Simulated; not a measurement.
**The puckered GeSe monolayer under a gate**

How does the puckered GeSe monolayer take up charge from its gate?

Main program and level: unnamed code; plane-wave DFT, PBE-D3(BJ), built-in PAW.

## 1. Set-up

The cell holds 4 atoms: 2 Ge and 2 Se. Its edges and angles: a = 4.260 Å, b = 3.980 Å, c = 36.196 Å, α = 90.0°, β = 90.0°, γ = 90.0°. Vacuum lies along c.

## 2. Relaxing the slab

The starting cell is a guess, so the in-plane lattice and the atoms are relaxed first, with the slab cut off from its images along the normal.

Input file input.yaml:

```yaml
crystal:
  lattice:
    - [4.26, 0.0, 0.0]
    - [0.0, 3.98, 0.0]
    - [0.0, 0.0, 36.1959999996]
  atoms:
    - { symbol: Ge, position: [0.06, 0.0, 0.4641396839] }
    - { symbol: Se, position: [0.44, 0.5, 0.4669024202] }
    - { symbol: Se, position: [0.94, 0.0, 0.5330975798] }
    - { symbol: Ge, position: [0.56, 0.5, 0.5358603161] }
  periodic: [true, true, false]
kpoints:
  mp_grid: { grid: [8, 8, 1] }
hamiltonian:
  xc: pbe
  dispersion: d3bj
scf:
  occupations: { method: fermi_dirac, width: 0.05 }
  convergence: { dr2_threshold: 1.0e-09 }
relax:
  f_tol: 0.004
  max_steps: 90
  cell: {}
output:
  write_potential: true
  write_density: true
  volumetric_format: npy
```

Launch:

```
$ dft run input.yaml --threads 4 --pin off --max-ram 16384MiB --backend cpu --events-out ev --progress --plain --runs-dir out
```

Numbers of over 12 decimals in the logs are rounded to 6 here.

Log:

```text
Warning: relax.cell: scf.convergence.dr2_threshold = 1e-9 eV is looser than the 2.52112678915e-10 eV advised for a relaxation that steers and ends on the stress (1e-10 eV for each atom of the cell: 4, times the square of relax.cell.stress_2d_tol = 0.05 N/m over 12.6 Å (the atoms' height at the walk's start and 5 Å past either face), 3.970e-2 GPa, over a crystal's default 0.05). What an SCF threshold leaves in a stress goes as its square root, and in the free energy as the threshold itself, and one threshold admits the most on a small cell: [figures from the program's tests cut] Set scf.convergence.dr2_threshold to 2.52112678915e-10 eV or tighter. [rest of the remark cut]
Engine: dft, aarch64-unknown-linux-gnu
Pseudopotentials: kind: paw
Pseudopotential: Ge, paw, valence charge 14, recommended cutoff 420 eV (normal), Ge.paw
Pseudopotential: Se, paw, valence charge 16, recommended cutoff 420 eV (normal), Se.paw
Functional definition: PBE
  parameter kappa = 0.804
  parameter beta = 0.066725
  exchange = pbe_x(kappa = kappa, mu = beta*pi^2/3)
  correlation = pbe_c(beta = beta)
Crystal: 4 atoms, lattice volume = 613.696 Å³
Basis set: ecut = 420 eV, 12031 PW (Γ), exchange–correlation on 60×54×486 points (8 copies of the dense FFT grid, shifted against one another)
Bands: 36, of which v1, the nominal top of the filled ones, is band 30 counted from 1 (29 counted from 0)
Symmetry: 4 space group operations
Space group: Pmn21 (ITA 31), of the structure as read, at distance tolerance 8.5e-5 Å
k-points: 25 of 64 (time reversal used)
Non-local potential: Ge, projectors of the file, l = 0: 2, l = 1: 2, l = 2: 3, l = 3: 1
Non-local potential: Se, projectors of the file, l = 0: 2, l = 1: 2, l = 2: 3, l = 3: 1
PAW form: soft (Blöchl's): semilocal exchange-correlation on the pseudo side does not see the compensation charge
PAW one-centre angular grid: Ge, 590 points (default); XC on 64 Gauss nodes
PAW one-centre angular grid: Se, 590 points (default); XC on 64 Gauss nodes
Initial density: superposition of atomic densities (neutral atoms: chi_scale 0, normalization atom), corrected by the library's trained network
Initial wavefunctions: pseudopotential atomic-orbital guess
Functional: x = pbe(κ = 0.804, μ = 0.219515), c = pbe(β = 0.066725)
SCF iter   1: F=—  HF=-19529.791947 eV  |F-HF|=—  |Δ(HF+E_count)|=         —  Δρ=8.82e-4  dr2=1.17e-2  ethr=1.77e-3  ⟨swp⟩=9.8  Hψ=4303  notcnv=0
preconditioner: auto → Resta (q_TF=auto, 1.852 Å⁻¹)  ε∞=1.6  [insulator: Δε(μ)=1.334 eV  Ē_g=9.029 eV  σ=0.050 eV  W_gap=1.00  n_scr=68 (ndim 8)  ℏωp=6.7 eV  f_vac=0.813  D(μ)=0.00/eV (n_scr^D=0)  ε∞_Penn≈1.6  vacuum switching on, ρ_ref=5.9e-3 e/Å³]
SCF iter   2: F=—  HF=-19529.786607 eV  |F-HF|=—  |Δ(HF+E_count)|=   5.34e-3  Δρ=4.08e-4  dr2=1.48e-3  ethr=1.95e-5  ⟨swp⟩=3.1  Hψ=1945  notcnv=0  defer=27
SCF iter   3: F=—  HF=-19529.786894 eV  |F-HF|=—  |Δ(HF+E_count)|=   2.87e-4  Δρ=1.29e-4  dr2=2.33e-4  ethr=2.47e-6  ⟨swp⟩=2.8  Hψ=1555  notcnv=0  defer=27
SCF iter   4: F=—  HF=-19529.786962 eV  |F-HF|=—  |Δ(HF+E_count)|=   6.77e-5  Δρ=3.95e-5  dr2=1.89e-5  ethr=3.89e-7  ⟨swp⟩=2.5  Hψ=1199  notcnv=0  defer=27
SCF iter   5: F=—  HF=-19529.786989 eV  |F-HF|=—  |Δ(HF+E_count)|=   2.70e-5  Δρ=1.45e-5  dr2=1.12e-6  ethr=3.14e-8  ⟨swp⟩=3.5  Hψ=1649  notcnv=0  defer=27
SCF iter   6: F=—  HF=-19529.787074 eV  |F-HF|=—  |Δ(HF+E_count)|=   8.51e-5  Δρ=5.53e-6  dr2=1.61e-7  ethr=1.87e-9  ⟨swp⟩=2.8  Hψ=1522  notcnv=0  defer=27
SCF iter   7: F=—  HF=-19529.787074 eV  |F-HF|=—  |Δ(HF+E_count)|=   2.41e-7  Δρ=9.61e-7  dr2=4.66e-9  ethr=2.69e-10  ⟨swp⟩=3.0  Hψ=1601  notcnv=0  defer=27
SCF iter   8: F=—  HF=-19529.787074 eV  |F-HF|=—  |Δ(HF+E_count)|=   1.47e-8  Δρ=3.23e-7  dr2=1.10e-9  ethr=1.67e-12  ⟨swp⟩=11.3  Hψ=6127  notcnv=0
SCF iter   9: F=-19529.787074 eV  HF=-19529.787074 eV  |F-HF|=2.99e-9  |Δ(HF+E_count)|=   2.26e-9  Δρ=1.07e-7  dr2=5.49e-11  ethr=1.67e-12  ⟨swp⟩=8.8  Hψ=4691  notcnv=0
SCF 1 converged in 9 iterations: F = -19529.787074 eV  dr2 = 5.49e-11
  greatest PAW one-centre occupation: 1.000 electrons in one spin orbital (limit 2), on the Se atom at site 1 (counted from 0), in its partial waves of l = 2
relax step   1: F+E_penalty+E_count = -19529.78707398 eV  Δ(F+E_penalty+E_count) = +0.000e0 eV  max|allowed force component| = 4.965e-1 eV/Å  Δτ_max = 0.0000 Å  P = +0.873 N/m  Ω = 613.696 Å³  fix = [c, alpha, beta]  reactions: c +0.000 N/m  (9 SCF iters, accepted)
Crystal: 4 atoms, lattice volume = 606.477 Å³
Basis set: ecut = 420 eV, 11899 PW (Γ), exchange–correlation on 60×54×486 points (8 copies of the dense FFT grid, shifted against one another)
Initial density: handed on by an earlier stage of this run
Initial wavefunctions: those handed on with the density
iter 1 solved again at ethr=4.02e-5 eV; its pass at ethr=3.10e-3 eV (dr2=2.41e-2 eV) is discarded
SCF iter   1: F=—  HF=-19529.860641 eV  |F-HF|=—  |Δ(HF+E_count)|=         —  Δρ=1.70e-3  dr2=2.36e-2  ethr=4.02e-5  ⟨swp⟩=2.2  Hψ=5346  notcnv=0
preconditioner: auto → Resta (q_TF=auto, 1.855 Å⁻¹)  ε∞=1.6  [insulator: Δε(μ)=1.222 eV  Ē_g=8.926 eV  σ=0.050 eV  W_gap=1.00  n_scr=68 (ndim 8)  ℏωp=6.7 eV  f_vac=0.814  D(μ)=0.00/eV (n_scr^D=0)  ε∞_Penn≈1.6  vacuum switching on, ρ_ref=5.8e-3 e/Å³]
SCF iter   2: F=—  HF=-19529.855488 eV  |F-HF|=—  |Δ(HF+E_count)|=   5.15e-3  Δρ=7.66e-4  dr2=2.95e-3  ethr=3.93e-5  ⟨swp⟩=2.0  Hψ=1219  notcnv=0
SCF iter   3: F=—  HF=-19529.855376 eV  |F-HF|=—  |Δ(HF+E_count)|=   1.12e-4  Δρ=2.89e-4  dr2=4.85e-4  ethr=4.91e-6  ⟨swp⟩=3.6  Hψ=1919  notcnv=0
SCF iter   4: F=—  HF=-19529.855393 eV  |F-HF|=—  |Δ(HF+E_count)|=   1.73e-5  Δρ=7.13e-5  dr2=2.29e-5  ethr=8.08e-7  ⟨swp⟩=3.4  Hψ=1707  notcnv=0
SCF iter   5: F=—  HF=-19529.855400 eV  |F-HF|=—  |Δ(HF+E_count)|=   7.08e-6  Δρ=1.54e-5  dr2=1.15e-6  ethr=3.81e-8  ⟨swp⟩=3.7  Hψ=1936  notcnv=0
SCF iter   6: F=—  HF=-19529.855480 eV  |F-HF|=—  |Δ(HF+E_count)|=   8.00e-5  Δρ=3.76e-6  dr2=5.64e-8  ethr=1.92e-9  ⟨swp⟩=2.8  Hψ=1765  notcnv=0
SCF iter   7: F=—  HF=-19529.855481 eV  |F-HF|=—  |Δ(HF+E_count)|=   1.15e-7  Δρ=1.06e-6  dr2=6.19e-9  ethr=9.40e-11  ⟨swp⟩=3.5  Hψ=1956  notcnv=0
SCF iter   8: F=-19529.855481 eV  HF=-19529.855481 eV  |F-HF|=2.50e-9  |Δ(HF+E_count)|=   2.16e-8  Δρ=2.98e-7  dr2=4.75e-10  ethr=1.67e-12  ⟨swp⟩=10.9  Hψ=5873  notcnv=0
SCF 2 converged in 8 iterations: F = -19529.855481 eV  dr2 = 4.75e-10
[...]
SCF iter   2: F=—  HF=-19529.863317 eV  |F-HF|=—  |Δ(HF+E_count)|=   1.10e-3  Δρ=8.93e-4  dr2=2.70e-3  ethr=2.08e-5  ⟨swp⟩=2.0  Hψ=1138  notcnv=0
SCF iter   3: F=—  HF=-19529.863538 eV  |F-HF|=—  |Δ(HF+E_count)|=   2.21e-4  Δρ=2.49e-4  dr2=7.56e-4  ethr=4.51e-6  ⟨swp⟩=3.6  Hψ=1899  notcnv=0
SCF iter   4: F=—  HF=-19529.863358 eV  |F-HF|=—  |Δ(HF+E_count)|=   1.80e-4  Δρ=4.15e-5  dr2=7.34e-6  ethr=1.26e-6  ⟨swp⟩=3.7  Hψ=1812  notcnv=0
SCF iter   5: F=—  HF=-19529.863348 eV  |F-HF|=—  |Δ(HF+E_count)|=   1.01e-5  Δρ=1.14e-5  dr2=1.39e-6  ethr=1.22e-8  ⟨swp⟩=3.0  Hψ=1822  notcnv=0
SCF iter   6: F=—  HF=-19529.863428 eV  |F-HF|=—  |Δ(HF+E_count)|=   8.01e-5  Δρ=3.83e-6  dr2=9.95e-8  ethr=2.32e-9  ⟨swp⟩=2.6  Hψ=1206  notcnv=0
SCF iter   7: F=—  HF=-19529.863428 eV  |F-HF|=—  |Δ(HF+E_count)|=   9.45e-8  Δρ=1.01e-6  dr2=1.02e-8  ethr=1.66e-10  ⟨swp⟩=3.0  Hψ=1870  notcnv=0
SCF iter   8: F=-19529.863428 eV  HF=-19529.863428 eV  |F-HF|=1.93e-9  |Δ(HF+E_count)|=   1.81e-8  Δρ=2.83e-7  dr2=3.46e-10  ethr=1.67e-12  ⟨swp⟩=8.6  Hψ=6589  notcnv=0
SCF 3 converged in 8 iterations: F = -19529.863428 eV  dr2 = 3.46e-10
  greatest PAW one-centre occupation: 1.000 electrons in one spin orbital (limit 2), on the Se atom at site 2 (counted from 0), in its partial waves of l = 2
relax step   3: F+E_penalty+E_count = -19529.86342842 eV  Δ(F+E_penalty+E_count) = -7.948e-3 eV  max|allowed force component| = 8.307e-2 eV/Å  Δτ_max = 0.0864 Å  P = -0.012 N/m  Ω = 608.574 Å³  energy of the carried Pulay correction = +9.312e-5 eV  fix = [c, alpha, beta]  reactions: c +0.000 N/m  (8 SCF iters, accepted)
[...]
relax step   4: F+E_penalty+E_count = -19529.86631932 eV  Δ(F+E_penalty+E_count) = -2.891e-3 eV  max|allowed force component| = 1.615e-2 eV/Å  Δτ_max = 0.0341 Å  P = +0.072 N/m  Ω = 608.729 Å³  energy of the carried Pulay correction = +9.029e-5 eV  fix = [c, alpha, beta]  reactions: c +0.000 N/m  (7 SCF iters, accepted)
[...]
relax step   5: F+E_penalty+E_count = -19529.86656509 eV  Δ(F+E_penalty+E_count) = -2.458e-4 eV  max|allowed force component| = 9.757e-3 eV/Å  Δτ_max = 0.0080 Å  P = +0.173 N/m  Ω = 606.608 Å³  energy of the carried Pulay correction = +1.291e-4 eV  fix = [c, alpha, beta]  reactions: c +0.000 N/m  (7 SCF iters, accepted)
[...]
relax step   6: F+E_penalty+E_count = -19529.86705049 eV  Δ(F+E_penalty+E_count) = -4.854e-4 eV  max|allowed force component| = 3.576e-3 eV/Å  Δτ_max = 0.0037 Å  P = +0.056 N/m  Ω = 607.923 Å³  energy of the carried Pulay correction = +1.050e-4 eV  fix = [c, alpha, beta]  reactions: c +0.000 N/m  (6 SCF iters, accepted)
[...]
relax step   7: F+E_penalty+E_count = -19529.86717857 eV  Δ(F+E_penalty+E_count) = -1.281e-4 eV  max|allowed force component| = 3.435e-4 eV/Å  Δτ_max = 0.0024 Å  P = +0.002 N/m  Ω = 608.427 Å³  energy of the carried Pulay correction = +9.580e-5 eV  fix = [c, alpha, beta]  reactions: c +0.000 N/m  (6 SCF iters, accepted)
Initial wavefunctions: pseudopotential atomic-orbital guess (no wavefunctions were taken with the density)
iter 1 solved again at ethr=1.62e-7 eV; its pass at ethr=3.10e-3 eV (dr2=9.71e-5 eV) is discarded
SCF iter   1: F=—  HF=-19529.867024 eV  |F-HF|=—  |Δ(HF+E_count)|=         —  Δρ=2.10e-6  dr2=1.09e-8  ethr=1.62e-7  ⟨swp⟩=5.8  Hψ=7311  notcnv=0
eigensolver tolerance schedule: the retry pair's looser diagonalisation over-reported the residual by 8931.52 of it (diagonalisation noise at 0.87 of the residual, at the tolerance the schedule requests for it); recorded, not acted on — ethr = c·dr2/N_el stays at c = 1.0e-1
preconditioner: auto → Resta (q_TF=auto, 1.854 Å⁻¹)  ε∞=1.6  [insulator: Δε(μ)=1.186 eV  Ē_g=8.900 eV  σ=0.050 eV  W_gap=1.00  n_scr=68 (ndim 8)  ℏωp=6.7 eV  f_vac=0.815  D(μ)=0.00/eV (n_scr^D=0)  ε∞_Penn≈1.6  vacuum switching on, ρ_ref=5.7e-3 e/Å³]
SCF iter   2: F=—  HF=-19529.867087 eV  |F-HF|=—  |Δ(HF+E_count)|=   6.31e-5  Δρ=1.44e-6  dr2=7.01e-9  ethr=1.81e-11  ⟨swp⟩=5.0  Hψ=2962  notcnv=0
SCF iter   3: F=—  HF=-19529.867087 eV  |F-HF|=—  |Δ(HF+E_count)|=   2.82e-9  Δρ=6.24e-7  dr2=1.14e-9  ethr=1.17e-11  ⟨swp⟩=2.4  Hψ=1189  notcnv=0
SCF iter   4: F=-19529.867087 eV  HF=-19529.867087 eV  |F-HF|=1.46e-11  |Δ(HF+E_count)|=  7.79e-10  Δρ=1.02e-7  dr2=8.37e-11  ethr=1.67e-12  ⟨swp⟩=15.0  Hψ=6220  notcnv=0
SCF 8 converged in 4 iterations: F = -19529.867087 eV  dr2 = 8.37e-11
relax step   8: F+E_penalty+E_count = -19529.86708725 eV  Δ(F+E_penalty+E_count) = +9.132e-5 eV  max|allowed force component| = 3.602e-4 eV/Å  Δτ_max = 0.0000 Å  P = +0.001 N/m  Ω = 608.427 Å³  fix = [c, alpha, beta]  reactions: c +0.000 N/m  stress off target by 1.14e-2 N/m on what of the cell is left free  SCF on the basis re-selected at this cell (its energy is not comparable with the rows above)  (4 SCF iters)
basis re-selected at this cell: Δ(F+E_penalty+E_count) = +9.132e-5 eV, ΔP = -0.000 N/m vs the last step (what re-selecting the basis moved, of the pressure what is left beyond the Pulay correction that the steps carried, after the strain that the cell walked since its last selection, with what the two solves' SCF thresholds leave and, on support functions, any second-order correction that the steps lacked; it is no m [...]
SCF converged after 4 iterations
Free energy (F): -19529.867087 eV
Harris-Foulkes:  -19529.867087 eV  (|F-HF|=1.46e-11)
Internal energy: -19529.867086 eV  (E = F + TS)
E sigma→0 (E₀):  -19529.867087 eV
Entropy (-TS):   -0.000001 eV (-0.000 meV/atom)
Fermi energy:    -3.921935 eV
--- Per-component energies (eV) ---
  E_band       = -1825.171695
  E_kinetic    = 454.187704
  E_local      = -155054.180528  (includes V_loc(G=0)·N_el)
  E_nonlocal   = -363.438527
  E_hartree    = 76815.122850
  E_xc         = -358.168739
  E_vxc        = -323.086395  (∫ρ·V_xc dr)
  E_paw        = -7851.955106  (= ΣΔE_a)
  E_vpaw       = -168.897614  (= ΣTr[D̂ρ^β])
  E_aug_tail   = -0.000618  (compensation charges beyond the density's cutoff)
  E_ewald      = 66829.507411
  E_disp       = -0.941535  (pairwise vdW)
  E_smearing   = -0.000001  (= −TS)
  E_closure    = 0.000000  (closes the sum)
  Σ components = -19529.867087   (vs F -19529.867087, Δ=0.00e0)
--- Forces (eV/Å), atoms counted from 1 ---
  atom   1  Ge     0.00024193     0.00000000    -0.00010232
  atom   2  Se    -0.00024142     0.00000000    -0.00036016
  atom   3  Se    -0.00024142     0.00000000     0.00036016
  atom   4  Ge     0.00024193     0.00000000     0.00010232
  max |Σ_I F_I| component: 1.03e-6 eV/Å
--- 2D stress c σ (N/m, compression-positive) ---
       -0.008570      -0.000000      -0.000000
       -0.000000       0.011420       0.000000
       -0.000000       0.000000       0.000000
  P = ½ c Tr σ = 0.0014 N/m
--- Band table (eV; the first three rows and the last of 25) ---
  k-point 0: bands = [... 26 lower, -7.7691, -6.3965, -6.3672, -5.2659, -2.9399, -1.7013, -1.0152, -0.4375, ... 2 higher]
  k-point 1: bands = [... 26 lower, -7.6430, -6.5137, -5.9807, -5.3130, -2.9173, -1.3448, -1.2710, -0.9481, ... 2 higher]
  k-point 2: bands = [... 26 lower, -7.3134, -6.4244, -5.5082, -5.4487, -2.7685, -2.4574, -1.9036, -1.1741, ... 2 higher]
  k-point 24: bands = [... 26 lower, -8.2511, -8.2511, -6.3668, -6.3668, -1.3297, -1.3297, 0.5774, 0.5774, ... 2 higher]
  the weakly bound empty levels are not read free of the cell's end (no_gap_told)
--- Relaxed structure (7 steps of the walk, 7 accepted, 1 SCFs on fresh bases) ---
  F+E_penalty+E_count = -19529.86708725 eV   max|allowed force component| = 3.602e-4 eV/Å   (the final SCF, on the basis selected at the relaxed cell)
  cell:  # Å, volume = 608.4274 Å³
    - [4.247048, 0, 0]
    - [0, 3.957865, 0]
    - [0, 0, 36.1959999996]
  atoms:
    - { symbol: Ge, position: [0.041662, 1.1812856478548935e-18, 0.466480] }
    - { symbol: Se, position: [0.458338, 0.5, 0.464198] }
    - { symbol: Se, position: [0.958338, 1.3653251513356503e-18, 0.535802] }
    - { symbol: Ge, position: [0.541662, 0.5, 0.533520] }
```

Wall time 79 s (4 threads of Arm Neoverse V2, shared host); peak memory 1.1 GiB.

Step by step:

```csv
step,energy less that of the first step (eV),largest force component (eV/Å),volume (Å³)
1,0.0000,0.4965,613.70
2,-0.0684,0.1646,606.48
3,-0.0764,0.0831,608.57
4,-0.0792,0.0161,608.73
5,-0.0795,0.0098,606.61
6,-0.0800,0.0036,607.92
7,-0.0801,0.0003,608.43
8*,-0.0800,0.0004,608.43
```

Relaxation steps marked * repeat the geometry before them on a plane-wave basis chosen anew for their cell, so energy and pressure can jump there.

Forces are held to the 4 operations that the run works with; a distortion that breaks them can't arise in this run.

```csv
cell as run,before,after,change
a (Å),4.260,4.247,-0.3 %
b (Å),3.980,3.958,-0.6 %
```

The atoms that moved most (Å, along periodic axes as changes of fractional coordinates times the final cell, across vacuum about the mean position):

```
atom      dx     dy      dz  length
 Se3   0.078  0.000   0.098   0.125
 Se2   0.078  0.000  -0.098   0.125
 Ge4  -0.078  0.000  -0.085   0.115
 Ge1  -0.078  0.000   0.085   0.115
```

The relaxed structure:

```xyz
4
Lattice="4.2470 0.0000 0.0000 0.0000 3.9579 0.0000 0.0000 0.0000 36.1960" Properties=species:S:1:pos:R:3
Ge    0.1769    0.0000   16.8847
Se    1.9466    1.9789   16.8021
Se    4.0701    0.0000   19.3939
Ge    2.3005    1.9789   19.3113
```

The lattice constant a goes from 4.260 to 4.247 Å.

(Continued in part 2 of 4.)

[Logs are printed without paths, hosts, clocks, repeated set-up lines and the standing remarks that a program may print on its own settings, such as how far it seeks lower states.]

[Hosts, paths, dates, database ids (printed as entryN), source tags and the programs' standing remarks are cut or masked in the printed files.]

[Maps of the electrostatic potential energy from the program leave out the sawtooth potential of an applied field or a dipole correction, so their vacuum need not be flat; planar profiles and work functions include it.]
